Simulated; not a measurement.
## B on Ru(0001): change of the work function: cost of one run

Plane-wave DFT, PBE, built-in PAW. The cell holds 5 atoms.

The input, input.yaml:

```yaml
crystal:
  lattice:
    - [2.7, 0.0, 0.0]
    - [1.35, 2.3382685902, 0.0]
    - [0.0, 0.0, 26.0683524511]
  atoms:
    - { symbol: Ru, position: [0.6666666667, 0.6666666667, 0.3452462144] }
    - { symbol: Ru, position: [0.0, 0.0, 0.427276715] }
    - { symbol: Ru, position: [0.6666666667, 0.6666666667, 0.510106195] }
    - { symbol: Ru, position: [0.0, 0.0, 0.5898799714] }
    - { symbol: B, position: [0.3333333333, 0.3333333333, 0.6547537856] }
kpoints:
  mp_grid: { grid: [13, 13, 1] }
hamiltonian:
  xc: pbe
scf:
  occupations: { method: fermi_dirac, width: 0.1 }
  convergence: { dr2_threshold: 1.0e-08 }
  n_extra_bands: 32
efield:
  axis: 3
  dipole_correction: true
  ramp_position: 0.97
  ramp_width: 0.06
relax:
  f_tol: 0.02
  max_steps: 60
  constraints: [{ sites: [0, 1] }]
output:
  bader: true
  write_potential: true
  write_density: true
  volumetric_format: npy
basis:
  xc_grid: 4
```

Run with:

```console
$ dft run input.yaml --threads 4 --pin off --max-ram 12288MiB --backend cpu --events-out ev --progress --plain --runs-dir out
```

The cutoff in use is 420 eV. For reference, a run of the same kind (17 atoms, 8 k-points, 156 bands and 12,813 plane waves; 45 SCF cycles) took 2.5 min and 2.5 GiB on the same hardware.

**Question.** How long does this run take on 4 threads of Arm Neoverse V2, shared host, and how much memory does it need?

A cutoff of 420 eV is a sphere of radius 10.5 Å⁻¹, so a cell of 165 Å³ holds about V·G³/6π² = 3,216 plane waves. At two electrons a band, the 67 electrons need 34 bands, and 32 more are carried. Symmetry cuts the 13×13×1 mesh from 169 to 21 points. The run has 21 k-points, 66 bands and 3,273 plane waves. Taking the work of a cycle as k-points × spins × bands × plane waves, that is 0.28 times the reference, or 42 s at the reference's 45 cycles. The run needed 59 SCF cycles over 6 ionic steps, which makes it about 55 s. One copy of the wavefunctions takes 0.068 GiB at 16 bytes a coefficient, against 0.24 GiB in the reference; grids, projectors and work arrays come on top. Measured: about 35 s, with a peak of 0.72 GiB. The run was quicker than this simple count says.

[Logs are printed without paths, hosts, clocks, repeated set-up lines and the standing remarks that a program may print on its own settings, such as how far it seeks lower states.]

[Hosts, paths, dates, database ids (printed as entryN), source tags and the programs' standing remarks are cut or masked in the printed files.]

[Maps of the electrostatic potential energy from the program leave out the sawtooth potential of an applied field or a dipole correction, so their vacuum need not be flat; planar profiles and work functions include it.]
